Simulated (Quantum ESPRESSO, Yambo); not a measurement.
A series of runs on GeH (chair-type functionalised monolayer).

The cell holds 4 atoms: 2 Ge and 2 H. Its edges and angles: a = 4.071 Å, b = 4.071 Å, c = 17.000 Å, α = 90.0°, β = 90.0°, γ = 120.0°. Vacuum lies along c.

```xyz
4
Lattice="4.0709 0.0000 0.0000 -2.0354 3.5255 0.0000 0.0000 0.0000 17.0000" Properties=species:S:1:pos:R:3
Ge    0.0000    2.3503    8.8674
Ge    2.0354    1.1752    8.1326
H     0.0000    2.3503   10.4186
H     2.0354    1.1752    6.5814
```

The structure was relaxed with PBE. The runs that relaxed it are not among those shown.

Gaps on the mesh. One mesh (6×6×1), Godby-Needs plasmon pole, 92 bands in every cell; biaxial strain per length. Bindings count from the shifted direct gap of the exciton run. Program: Yambo 5.3.0.

| run | strain (%) | PBE gap (eV) | G0W0 gap (eV) |
| --- | --- | --- | --- |
| -2 % | -2 | 1.318 | 2.626 |
| +0 % | 0 | 1.009 | 2.126 |
| +1 % | 1 | 0.860 | 1.855 |
| +2 % | 2 | 0.717 | 1.570 |

Q: Fit the last column against the strain by a parabola and predict the withheld run, -1 % (strain = -1). How good is the prediction?

A parabola y = a + b x + c x² by least squares on 4 rows; the slopes between neighbouring rows, -0.2499, -0.2710 and -0.2859 eV per %, show how far the series bends.

G0W0: 2.127 −0.2641 x −0.0072 x² eV, with an r.m.s. residual of 0.000 eV. It predicts 2.384 eV; the run gave 2.384 eV, a miss of +0.000 eV, 0 % of the range of the series. The prediction is good.

At zero strain the slopes are −150 (PBE) and −264 (G0W0) meV per %.

Limits: not at the basis limit; no spin-orbit coupling.

Measured cost of this study's runs, whether or not they are used above (PBE, GeH, 4 atoms, cutoff 116 Ry), on shared hosts:

| program | run | k-mesh | bands | hardware | runs | wall time |
| --- | --- | --- | --- | --- | --- | --- |
| Quantum ESPRESSO's pw.x | SCF | 9×9×1 | – | 8 MPI ranks of Arm Neoverse V1 | 5 | 43 to 44 s each |
| Quantum ESPRESSO's pw.x | states at fixed density | 6×6×1 | 92 | 8 MPI ranks of Arm Neoverse V1 | 5 | 29 to 34 s each |

Each time is that of one step. Some steps read the files of earlier runs, which need not all be listed here.

[Paths, hosts, dates, memory and timing lines, banners, echoed tables and standing remarks are left out of the program output.]

[Logs are printed without paths, hosts, clocks, repeated set-up lines and the standing remarks that a program may print on its own settings, such as how far it seeks lower states.]

[Runs of the session that timed out or met a known fault of the program may be left out.]

[Hosts, paths, dates, database ids (printed as entryN), source tags and the programs' standing remarks are cut or masked in the printed files.]

[This study's Quantum ESPRESSO runs used version 7.5.]
